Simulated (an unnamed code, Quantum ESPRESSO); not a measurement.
# 2H-WSe2 on 2H-MoSe2, AA' stacking: the upper vacuum line at the top atoms, over the zero at a withheld member of a series

**Set-up.** Quantum ESPRESSO 7.5, PBE, GBRV ultrasoft. Cell and atoms are relaxed without a field with a D3(BJ) correction and then held. Sawtooth field with dipole correction, 17 Å of vacuum in the starting cell, Fermi-Dirac smearing of 0.002 Ry; bands along a path at each field. The series steps the field along the normal.

```tsv
field along the normal	upper vacuum line at the top atoms, over the zero (eV)
0 V/Å	4.989
0.05 V/Å	4.948
0.1 V/Å	4.910
0.2 V/Å	4.830
0.4 V/Å	4.626
```

To predict: What is the upper vacuum line at the top atoms, over the zero at 0.3 V/Å?

By hand: The rows at 0.2 V/Å and 0.4 V/Å give a slope of (4.626 − (4.830))/(0.4 − (0.2)) = −1.02, so a straight line gives 4.728 eV. A parabola through these and the row at 0.1 V/Å gives 4.735 eV.

What the calculation gave: 4.732 eV. The line misses by −0.004 and the parabola by +0.003 eV. Both misses are under 5 % of the step from the nearer row.

Caveats: Ions are held; semilocal gaps are too small; in strong fields empty levels can belong to the vacuum; one stacking. The layers share one strained lattice. Members without a usable value, or on the other side of zero field or charge, are not listed.

Wall times in the study that this comes from, which may hold more runs than are used here (PBE, MoWSe4, 6 atoms), all on 4 MPI ranks of Arm Neoverse V1, shared host:

| program | run | k-mesh | cutoff | runs | wall time |
| --- | --- | --- | --- | --- | --- |
| Quantum ESPRESSO's pw.x | SCF | 12×12×1 | 40 Ry | 11 | 2.4 to 5.3 min each |
| Quantum ESPRESSO's pp.x | post-processing | – | – | 11 | 1.3 to 1.5 s each |
| Quantum ESPRESSO's pw.x | bands at fixed density | – | 40 Ry | 11 | 59 to 65 s each |

Each time is that of one step. Some steps read the files of earlier runs, which need not all be listed here.

[Logs are printed without paths, hosts, clocks, repeated set-up lines and the standing remarks that a program may print on its own settings, such as how far it seeks lower states.]
